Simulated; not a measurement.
**Bands by layer and vacuum level of the (110) face of zinc-blende AlP (14-atom slab)**

Aim: the bands that angle-resolved photoemission would see on the (110) face of zinc-blende AlP (14-atom slab), and the vacuum level.

Method: DFT, PBEsol, plane-wave PAW, scalar-relativistic; PAW set soft_1.

**1. The starting structure**

The cell holds 14 atoms: 7 P and 7 Al. Its edges and angles: a = 3.863 Å, b = 5.463 Å, c = 25.889 Å, α = 90.0°, β = 90.0°, γ = 90.0°. It derives from AlP. How the cell was made: stoichiometric; both faces alike; atomic planes: 7. Regions: L1, 2 atoms (1 Al and 1 P); L2, 2 atoms (1 P and 1 Al); L3, 2 atoms (1 P and 1 Al); mid, 2 atoms (1 Al and 1 P); rest, 6 atoms (3 Al and 3 P). Vacuum lies along c.

**2. Relaxing the atoms**

The cut or typed positions aren't at rest, and spectra shift with geometry, so the relaxation comes first. 6 atoms are held to stand for the bulk.

The input, input.yaml:

```yaml
crystal:
  lattice:
    - [3.8629243456, 0.0, 0.0]
    - [0.0, 5.463, 0.0]
    - [0.0, 0.0, 25.8887730369]
  atoms:
    - { symbol: P, position: [0.5, 0.25, 0.729612524] }
    - { symbol: Al, position: [0.0, 0.0, 0.714161811] }
    - { symbol: Al, position: [0.5, 0.5, 0.649212338] }
    - { symbol: P, position: [1.0, 0.75, 0.649212338] }
    - { symbol: Al, position: [0.0, 0.0, 0.574606169] }
    - { symbol: P, position: [0.5, 0.25, 0.574606169] }
    - { symbol: Al, position: [0.5, 0.5, 0.5] }
    - { symbol: P, position: [1.0, 0.75, 0.5] }
    - { symbol: Al, position: [0.0, 0.0, 0.425393831] }
    - { symbol: P, position: [0.5, 0.25, 0.425393831] }
    - { symbol: Al, position: [0.5, 0.5, 0.350787662] }
    - { symbol: P, position: [1.0, 0.75, 0.350787662] }
    - { symbol: Al, position: [0.0, 0.0, 0.285838189] }
    - { symbol: P, position: [0.5, 0.25, 0.270387476] }
kpoints:
  mp_grid: { grid: [6, 4, 1] }
scf:
  occupations: { method: fermi_dirac, width: 0.02 }
  n_extra_bands: 12
hamiltonian:
  xc: pbesol
  pseudopotentials: { kind: paw, paw: { folder: soft_1 }, xc_functional: pbe }
output:
  forces: true
  write_potential: true
  volumetric_format: []
relax:
  f_tol: 0.03
  max_steps: 45
  constraints: [{ sites: [4, 5, 6, 7, 8, 9] }]
```

On the command line:

```
dft run input.yaml --threads 4 --pin off --max-ram 11264MiB --backend cpu --events-out ev --progress --plain --runs-dir out
```

Numbers of over 12 decimals in the logs are rounded to 6 here.

Log:

```text
scf.n_extra_bands = 12 over 28 filled bands (N_el = 56.0): the run solves 40 bands
Engine: dft, x86_64-unknown-linux-gnu
Pseudopotentials: kind: paw
Pseudopotential: P, paw, valence charge 5, recommended cutoff 420 eV (normal), soft_1/P.paw
Pseudopotential: Al, paw, valence charge 3, recommended cutoff 420 eV (normal), soft_1/Al.paw
Functional definition: PBEsol
  exchange = pbesol_x
  correlation = pbesol_c
Crystal: 14 atoms, lattice volume = 546.335 Å³
Basis set: ecut = 420 eV, 10705 PW (Γ), exchange–correlation on 54×80×360 points (8 copies of the dense FFT grid, shifted against one another)
Bands: 40, of which v1, the nominal top of the filled ones, is band 28 counted from 1 (27 counted from 0)
Symmetry: 4 space group operations
Space group: Pmm2 (ITA 25), of the structure as read, at distance tolerance 8.2e-5 Å
k-points: 12 of 24 (time reversal used)
Non-local potential: P, projectors of the file, l = 0: 2, l = 1: 2, l = 2: 1
Non-local potential: Al, projectors of the file, l = 0: 2, l = 1: 2, l = 2: 1
PAW form: soft (Blöchl's): semilocal exchange-correlation on the pseudo side does not see the compensation charge
PAW frozen core: P, regenerated for the run's functional, and the local potential with it (the file was generated under x = pbe(κ = 0.804, μ = 0.219515), c = pbe(β = 0.066725))
PAW frozen core: Al, regenerated for the run's functional, and the local potential with it (the file was generated under x = pbe(κ = 0.804, μ = 0.219515), c = pbe(β = 0.066725))
PAW one-centre angular grid: P, 110 points (default); XC on 64 Gauss nodes
PAW one-centre angular grid: Al, 110 points (default); XC on 64 Gauss nodes
Initial density: superposition of atomic densities (neutral atoms: chi_scale 0, normalization atom)
Initial wavefunctions: pseudopotential atomic-orbital guess
Functional: x = pbesol(κ = 0.804, μ = 0.123457), c = pbesol(β = 0.046)
SCF iter   1: F=—  HF=-8860.097975 eV  |F-HF|=—  |Δ(HF+E_count)|=         —  Δρ=3.51e-2  dr2=1.12e1  ethr=3.10e-3  ⟨swp⟩=10.4  Hψ=3105  notcnv=0  defer=2
preconditioner: auto → Resta (q_TF=auto, 1.866 Å⁻¹)  ε∞=3.1  [insulator: Δε(μ)=1.956 eV  Ē_g=8.267 eV  σ=0.020 eV  W_gap=1.00  n_scr=54 (ndim 8)  ℏωp=11.9 eV  f_vac=0.393  D(μ)=0.00/eV (n_scr^D=0)  ε∞_Penn≈3.1  vacuum switching on, ρ_ref=5.0e-3 e/Å³]
SCF iter   2: F=—  HF=-8856.925475 eV  |F-HF|=—  |Δ(HF+E_count)|=    3.17e0  Δρ=1.60e-2  dr2=1.73e0  ethr=3.10e-3  ⟨swp⟩=3.0  Hψ=1051  notcnv=0  defer=71
SCF iter   3: F=—  HF=-8856.462295 eV  |F-HF|=—  |Δ(HF+E_count)|=   4.63e-1  Δρ=4.01e-3  dr2=1.74e-1  ethr=3.10e-3  ⟨swp⟩=3.9  Hψ=833  notcnv=0  defer=71
SCF iter   4: F=—  HF=-8856.456954 eV  |F-HF|=—  |Δ(HF+E_count)|=   5.34e-3  Δρ=1.51e-3  dr2=9.08e-2  ethr=3.11e-4  ⟨swp⟩=3.8  Hψ=797  notcnv=0  defer=71
SCF iter   5: F=—  HF=-8856.448022 eV  |F-HF|=—  |Δ(HF+E_count)|=   8.93e-3  Δρ=4.46e-4  dr2=1.72e-3  ethr=1.62e-4  ⟨swp⟩=3.5  Hψ=662  notcnv=0  defer=71
SCF iter   6: F=—  HF=-8856.449016 eV  |F-HF|=—  |Δ(HF+E_count)|=   9.94e-4  Δρ=1.73e-4  dr2=2.66e-4  ethr=3.07e-6  ⟨swp⟩=2.2  Hψ=881  notcnv=0  defer=71
SCF iter   7: F=—  HF=-8856.449261 eV  |F-HF|=—  |Δ(HF+E_count)|=   2.44e-4  Δρ=3.96e-5  dr2=1.92e-5  ethr=4.75e-7  ⟨swp⟩=2.2  Hψ=662  notcnv=0  defer=71
SCF iter   8: F=-8856.449273 eV  HF=-8856.449272 eV  |F-HF|=4.90e-7  |Δ(HF+E_count)|=   1.16e-5  Δρ=1.07e-5  dr2=1.57e-6  ethr=3.42e-8  ⟨swp⟩=13.5  Hψ=4573  notcnv=0
SCF 1 converged in 8 iterations: F = -8856.449273 eV  dr2 = 1.57e-6
  Residual-converged pass: ⟨swp⟩=1.0  Hψ=528  notcnv=0  max |occ|·‖R‖ = 7.1e-9 eV (tolerance 1.0e-8 eV)  dr2=1.57e-6  dr2_onsite=2.50e-8  max |Δocc| = 6.8e-23
  greatest PAW one-centre occupation: 0.788 electrons in one spin orbital (limit 2), on the P atom at site 13 (counted from 0), in its partial waves of l = 0
relax step   1: F+E_penalty+E_count = -8856.44927258 eV  Δ(F+E_penalty+E_count) = +0.000e0 eV  max|allowed force component| = 2.876e0 eV/Å  Δτ_max = 0.0000 Å  (8 SCF iters, dr2 threshold 2.25e-5 eV, accepted)
Initial density: handed on by an earlier stage of this run
Initial wavefunctions: those handed on with the density
iter 1 solved again at ethr=3.47e-4 eV; its pass at ethr=3.10e-3 eV (dr2=1.94e-1 eV) is discarded
SCF iter   1: F=—  HF=-8857.367446 eV  |F-HF|=—  |Δ(HF+E_count)|=         —  Δρ=4.26e-3  dr2=2.02e-1  ethr=3.47e-4  ⟨swp⟩=1.7  Hψ=2206  notcnv=0  defer=71
preconditioner: auto → Resta (q_TF=auto, 1.866 Å⁻¹)  ε∞=3.3  [insulator: Δε(μ)=1.220 eV  Ē_g=7.871 eV  σ=0.020 eV  W_gap=1.00  n_scr=54 (ndim 8)  ℏωp=11.9 eV  f_vac=0.415  D(μ)=0.00/eV (n_scr^D=0)  ε∞_Penn≈3.3  vacuum switching on, ρ_ref=4.5e-3 e/Å³]
SCF iter   2: F=—  HF=-8857.339774 eV  |F-HF|=—  |Δ(HF+E_count)|=   2.77e-2  Δρ=2.11e-3  dr2=3.66e-2  ethr=3.47e-4  ⟨swp⟩=3.3  Hψ=714  notcnv=0  defer=71
SCF iter   3: F=—  HF=-8857.342613 eV  |F-HF|=—  |Δ(HF+E_count)|=   2.84e-3  Δρ=8.50e-4  dr2=1.01e-2  ethr=6.54e-5  ⟨swp⟩=3.4  Hψ=806  notcnv=0  defer=74
SCF iter   4: F=—  HF=-8857.344028 eV  |F-HF|=—  |Δ(HF+E_count)|=   1.41e-3  Δρ=3.36e-4  dr2=2.31e-3  ethr=1.80e-5  ⟨swp⟩=2.9  Hψ=713  notcnv=0  defer=74
SCF iter   5: F=—  HF=-8857.344212 eV  |F-HF|=—  |Δ(HF+E_count)|=   1.85e-4  Δρ=8.02e-5  dr2=6.45e-5  ethr=4.13e-6  ⟨swp⟩=2.6  Hψ=775  notcnv=0  defer=74
SCF iter   6: F=-8857.344271 eV  HF=-8857.344279 eV  |F-HF|=8.37e-6  |Δ(HF+E_count)|=   6.64e-5  Δρ=2.95e-5  dr2=1.90e-5  ethr=1.15e-7  ⟨swp⟩=14.0  Hψ=4927  notcnv=0
SCF 2 converged in 6 iterations: F = -8857.344271 eV  dr2 = 1.90e-5
  greatest PAW one-centre occupation: 0.790 electrons in one spin orbital (limit 2), on the P atom at site 13 (counted from 0), in its partial waves of l = 0
relax step   2: F+E_penalty+E_count = -8857.34427051 eV  Δ(F+E_penalty+E_count) = -8.950e-1 eV  max|allowed force component| = 8.896e-1 eV/Å  Δτ_max = 0.1947 Å  (6 SCF iters, dr2 threshold 1.00e-4 eV, accepted)
SCF iter   1: F=—  HF=-8857.504669 eV  |F-HF|=—  |Δ(HF+E_count)|=         —  Δρ=3.66e-3  dr2=1.31e-1  ethr=2.80e-3  ⟨swp⟩=3.9  Hψ=1397  notcnv=0  defer=71
preconditioner: auto → Resta (q_TF=auto, 1.866 Å⁻¹)  ε∞=3.3  [insulator: Δε(μ)=0.993 eV  Ē_g=7.906 eV  σ=0.020 eV  W_gap=1.00  n_scr=54 (ndim 8)  ℏωp=11.9 eV  f_vac=0.421  D(μ)=0.00/eV (n_scr^D=0)  ε∞_Penn≈3.3  vacuum switching on, ρ_ref=4.5e-3 e/Å³]
SCF iter   2: F=—  HF=-8857.491626 eV  |F-HF|=—  |Δ(HF+E_count)|=   1.30e-2  Δρ=1.81e-3  dr2=2.36e-2  ethr=2.34e-4  ⟨swp⟩=3.8  Hψ=891  notcnv=0  defer=67
SCF iter   3: F=—  HF=-8857.496783 eV  |F-HF|=—  |Δ(HF+E_count)|=   5.16e-3  Δρ=6.95e-4  dr2=5.78e-3  ethr=4.21e-5  ⟨swp⟩=3.2  Hψ=767  notcnv=0  defer=67
SCF iter   4: F=—  HF=-8857.498494 eV  |F-HF|=—  |Δ(HF+E_count)|=   1.71e-3  Δρ=2.63e-4  dr2=1.81e-3  ethr=1.03e-5  ⟨swp⟩=2.7  Hψ=780  notcnv=0  defer=67
SCF iter   5: F=—  HF=-8857.498696 eV  |F-HF|=—  |Δ(HF+E_count)|=   2.02e-4  Δρ=6.45e-5  dr2=5.51e-5  ethr=3.24e-6  ⟨swp⟩=2.1  Hψ=596  notcnv=0  defer=67
SCF iter   6: F=-8857.498747 eV  HF=-8857.498745 eV  |F-HF|=1.08e-6  |Δ(HF+E_count)|=   4.91e-5  Δρ=2.41e-5  dr2=9.33e-6  ethr=8.83e-8  ⟨swp⟩=13.9  Hψ=4910  notcnv=0
SCF 3 converged in 6 iterations: F = -8857.498747 eV  dr2 = 9.33e-6
  greatest PAW one-centre occupation: 0.792 electrons in one spin orbital (limit 2), on the P atom at site 13 (counted from 0), in its partial waves of l = 0
relax step   3: F+E_penalty+E_count = -8857.49874656 eV  Δ(F+E_penalty+E_count) = -1.545e-1 eV  max|allowed force component| = 1.456e-1 eV/Å  Δτ_max = 0.1956 Å  (6 SCF iters, dr2 threshold 4.95e-5 eV, accepted)
SCF iter   1: F=—  HF=-8857.508786 eV  |F-HF|=—  |Δ(HF+E_count)|=         —  Δρ=1.49e-3  dr2=1.35e-2  ethr=2.81e-4  ⟨swp⟩=4.6  Hψ=1281  notcnv=0  defer=67
preconditioner: auto → Resta (q_TF=auto, 1.866 Å⁻¹)  ε∞=3.3  [insulator: Δε(μ)=0.946 eV  Ē_g=7.898 eV  σ=0.020 eV  W_gap=1.00  n_scr=54 (ndim 8)  ℏωp=11.9 eV  f_vac=0.418  D(μ)=0.00/eV (n_scr^D=0)  ε∞_Penn≈3.3  vacuum switching on, ρ_ref=4.5e-3 e/Å³]
SCF iter   2: F=—  HF=-8857.506353 eV  |F-HF|=—  |Δ(HF+E_count)|=   2.43e-3  Δρ=7.83e-4  dr2=3.15e-3  ethr=2.41e-5  ⟨swp⟩=2.7  Hψ=775  notcnv=0  defer=67
SCF iter   3: F=—  HF=-8857.506058 eV  |F-HF|=—  |Δ(HF+E_count)|=   2.95e-4  Δρ=1.27e-4  dr2=4.01e-4  ethr=5.63e-6  ⟨swp⟩=2.5  Hψ=680  notcnv=0  defer=67
SCF iter   4: F=—  HF=-8857.505929 eV  |F-HF|=—  |Δ(HF+E_count)|=   1.29e-4  Δρ=5.65e-5  dr2=8.23e-5  ethr=7.16e-7  ⟨swp⟩=2.1  Hψ=581  notcnv=0  defer=67
SCF iter   5: F=—  HF=-8857.505930 eV  |F-HF|=—  |Δ(HF+E_count)|=   9.06e-8  Δρ=2.09e-5  dr2=6.46e-6  ethr=1.47e-7  ⟨swp⟩=2.0  Hψ=612  notcnv=0  defer=67
SCF iter   6: F=-8857.505931 eV  HF=-8857.505931 eV  |F-HF|=3.63e-7  |Δ(HF+E_count)|=   1.47e-6  Δρ=7.11e-6  dr2=8.10e-7  ethr=2.37e-9  ⟨swp⟩=12.8  Hψ=4033  notcnv=0
SCF 4 converged in 6 iterations: F = -8857.505931 eV  dr2 = 8.10e-7
relax step   4: F+E_penalty+E_count = -8857.50593138 eV  Δ(F+E_penalty+E_count) = -7.185e-3 eV  max|allowed force component| = 3.378e-2 eV/Å  Δτ_max = 0.0433 Å  (6 SCF iters, dr2 threshold 1.33e-6 eV, accepted)
SCF iter   1: F=—  HF=-8857.506306 eV  |F-HF|=—  |Δ(HF+E_count)|=         —  Δρ=1.15e-4  dr2=1.39e-4  ethr=1.80e-6  ⟨swp⟩=2.4  Hψ=1118  notcnv=0  defer=67
preconditioner: auto → Resta (q_TF=auto, 1.866 Å⁻¹)  ε∞=3.3  [insulator: Δε(μ)=0.944 eV  Ē_g=7.896 eV  σ=0.020 eV  W_gap=1.00  n_scr=54 (ndim 8)  ℏωp=11.9 eV  f_vac=0.417  D(μ)=0.00/eV (n_scr^D=0)  ε∞_Penn≈3.3  vacuum switching on, ρ_ref=4.5e-3 e/Å³]
SCF iter   2: F=—  HF=-8857.506283 eV  |F-HF|=—  |Δ(HF+E_count)|=   2.24e-5  Δρ=5.79e-5  dr2=1.84e-5  ethr=2.48e-7  ⟨swp⟩=2.5  Hψ=764  notcnv=0  defer=67
SCF iter   3: F=—  HF=-8857.506167 eV  |F-HF|=—  |Δ(HF+E_count)|=   1.16e-4  Δρ=1.83e-5  dr2=2.74e-6  ethr=3.28e-8  ⟨swp⟩=2.5  Hψ=712  notcnv=0  defer=67
SCF iter   4: F=—  HF=-8857.506168 eV  |F-HF|=—  |Δ(HF+E_count)|=   6.94e-7  Δρ=6.19e-6  dr2=1.43e-6  ethr=4.89e-9  ⟨swp⟩=2.2  Hψ=638  notcnv=0  defer=67
SCF iter   5: F=-8857.506168 eV  HF=-8857.506168 eV  |F-HF|=1.86e-8  |Δ(HF+E_count)|=   5.37e-8  Δρ=2.15e-6  dr2=6.58e-8  ethr=1.79e-10  ⟨swp⟩=9.8  Hψ=3807  notcnv=0
SCF 5 converged in 5 iterations: F = -8857.506168 eV  dr2 = 6.58e-8
relax step   5: F+E_penalty+E_count = -8857.50616761 eV  Δ(F+E_penalty+E_count) = -2.362e-4 eV  max|allowed force component| = 5.119e-3 eV/Å  Δτ_max = 0.0044 Å  (5 SCF iters, accepted)
NSCF: frozen V_eff on 12 k-points
the band table was solved once a step of the walk had ended and its energy, with any forces and stress, was formed, with the checks that follow a solve (3406 applications of the Hamiltonian). They found nothing against the state; the energy, forces and stress were not computed again (output.eigenvalues in the input reference)
WARN: The output density's exchange-correlation potential varies sharply where the density is thin. Do not read a vacuum level from v_tot or v_xc, or from such a field of the output density. On a cell that repeats whose density bears no net charge and no dipole along the vacuum's axis use v_es (v_loc + v_h of the components); under efield.dipole_correction with no amplitude use v_es + v_field, which holds any externa [...]
SCF converged after 5 iterations
Free energy (F): -8857.506168 eV
Harris-Foulkes:  -8857.506168 eV  (|F-HF|=1.86e-8)
Internal energy: -8857.506168 eV  (E = F + TS)
E sigma→0 (E₀):  -8857.506168 eV
Fermi energy:    0.332690 eV
--- Per-component energies (eV) ---
  E_band       = -246.919912
  E_kinetic    = 636.341490
  E_local      = -13948.403911  (includes V_loc(G=0)·N_el)
  E_nonlocal   = 300.146314
  E_hartree    = 6736.131574
  E_xc         = -763.991773
  E_vxc        = -628.736615  (∫ρ·V_xc dr)
  E_paw        = -7000.399535  (= ΣΔE_a)
  E_vpaw       = -78.527874  (= ΣTr[D̂ρ^β])
  E_aug_tail   = -0.000018  (compensation charges beyond the density's cutoff)
  E_ewald      = 5182.213046
  E_core_change = 0.456646  (= ΣΔE_core)
  E_smearing   = -0.000000  (= −TS)
  E_closure    = -0.000000  (closes the sum)
  Σ components = -8857.506168   (vs F -8857.506168, Δ=0.00e0)
--- Forces (eV/Å), atoms counted from 1 ---
  atom   1  P      0.00000000    -0.00177385     0.00338116
  atom   2  Al     0.00000000    -0.00056741    -0.00271835
  atom   3  Al     0.00000000     0.00142455    -0.00511926
  atom   4  P     -0.00000000     0.00082536    -0.00109489
  atom   5  Al     0.00000000    -0.10226031    -0.12279416
  atom   6  P      0.00000000     0.10763051     0.18335279
  atom   7  Al     0.00000000     0.00561038     0.00000000
  atom   8  P      0.00000000    -0.01634767     0.00000000
  atom   9  Al     0.00000000    -0.10226031     0.12279416
  atom  10  P      0.00000000     0.10763051    -0.18335279
  atom  11  Al     0.00000000     0.00142455     0.00511926
  atom  12  P     -0.00000000     0.00082536     0.00109489
  atom  13  Al     0.00000000    -0.00056741     0.00271835
  atom  14  P      0.00000000    -0.00177385    -0.00338116
  max |Σ_I F_I| component: 1.80e-4 eV/Å
--- Band table (eV; the first three rows and the last of 12) ---
  k-point 0: bands = [... 24 lower, -0.3537, -0.2648, -0.2502, -0.1388, 1.4897, 1.8815, 2.4026, 2.6171, ... 8 higher]
  k-point 1: bands = [... 24 lower, -0.5666, -0.5494, -0.4559, -0.2930, 1.8330, 2.1960, 2.6932, 2.8755, ... 8 higher]
  k-point 2: bands = [... 24 lower, -0.8900, -0.8397, -0.6008, -0.4508, 2.2360, 2.5310, 2.7614, 2.9287, ... 8 higher]
  k-point 11: bands = [... 24 lower, -1.1352, -1.0235, -0.5457, -0.3814, 1.9967, 2.3376, 3.0676, 3.3781, ... 8 higher]
--- Relaxed structure (5 steps of the walk, 5 accepted, 0 SCFs on fresh bases) ---
  F+E_penalty+E_count = -8857.50616761 eV   max|allowed force component| = 5.119e-3 eV/Å
  atoms:
    - { symbol: P, position: [0.500000, 0.274360, 0.730986] }
    - { symbol: Al, position: [0.0, 0.070616, 0.706434] }
    - { symbol: Al, position: [0.500000, 0.491519, 0.652059] }
    - { symbol: P, position: [1.000000, 0.743074, 0.648852] }
    - { symbol: Al, position: [0.0, 0.0, 0.574606] }
    - { symbol: P, position: [0.500000, 0.250000, 0.574606] }
    - { symbol: Al, position: [0.500000, 0.500000, 0.500000] }
    - { symbol: P, position: [1.000000, 0.750000, 0.500000] }
    - { symbol: Al, position: [0.0, 0.0, 0.425394] }
    - { symbol: P, position: [0.500000, 0.250000, 0.425394] }
    - { symbol: Al, position: [0.500000, 0.491519, 0.347941] }
    - { symbol: P, position: [1.000000, 0.743074, 0.351148] }
    - { symbol: Al, position: [0.0, 0.070616, 0.293566] }
    - { symbol: P, position: [0.500000, 0.274360, 0.269014] }
```

Elapsed: 21 s, on 4 threads of Intel Xeon Platinum 8488C (Sapphire Rapids), shared host; peak memory 0.92 GiB; 78 s of CPU time.

The steps of the relaxation:

| step | energy less that of the first step (eV) | largest force component (eV/Å) |
| --- | --- | --- |
| 1 | 0.0000 | 2.8765 |
| 2 | -0.8950 | 0.8896 |
| 3 | -1.0495 | 0.1456 |
| 4 | -1.0567 | 0.0338 |
| 5 | -1.0569 | 0.0051 |

The run keeps the 4 symmetry operations that it works with, so distortions that break them were not tested.

The atoms that moved most (Å):

| atom | dx | dy | dz | length |
| --- | --- | --- | --- | --- |
| Al13 | 0.000 | 0.386 | 0.200 | 0.435 |
| Al2 | 0.000 | 0.386 | -0.200 | 0.435 |
| P1 | 0.000 | 0.133 | 0.036 | 0.138 |
| P14 | 0.000 | 0.133 | -0.036 | 0.138 |
| Al3 | 0.000 | -0.046 | 0.074 | 0.087 |
| Al11 | 0.000 | -0.046 | -0.074 | 0.087 |
| P12 | 0.000 | -0.038 | 0.009 | 0.039 |
| P4 | 0.000 | -0.038 | -0.009 | 0.039 |

A gap read on the k-mesh alone can miss the band edges.

This step gave:

| Item | Value |
| --- | --- |
| free energy | -8857.5062 eV |
| Fermi energy | 0.3327 eV |
| symmetry operations | 4 |
| gap on the k-mesh | 0.9429 eV |
| ionisation potential, upper face | 5.713 eV |
| upper vacuum level less the lowest empty level (Kohn–Sham affinity) | 4.771 eV |
| ionisation potential, lower face | 5.713 eV |

The relaxation ends 75 meV an atom lower, with a largest force component of 0.0051 eV/Å on the free atoms.

(Part 1 of 3 ends here.)

[Logs are printed without paths, hosts, clocks, repeated set-up lines and the standing remarks that a program may print on its own settings, such as how far it seeks lower states.]

[Hosts, paths, dates, database ids (printed as entryN), source tags and the programs' standing remarks are cut or masked in the printed files.]

[Maps of the electrostatic potential energy from the program leave out the sawtooth potential of an applied field or a dipole correction, so their vacuum need not be flat; work functions include it.]
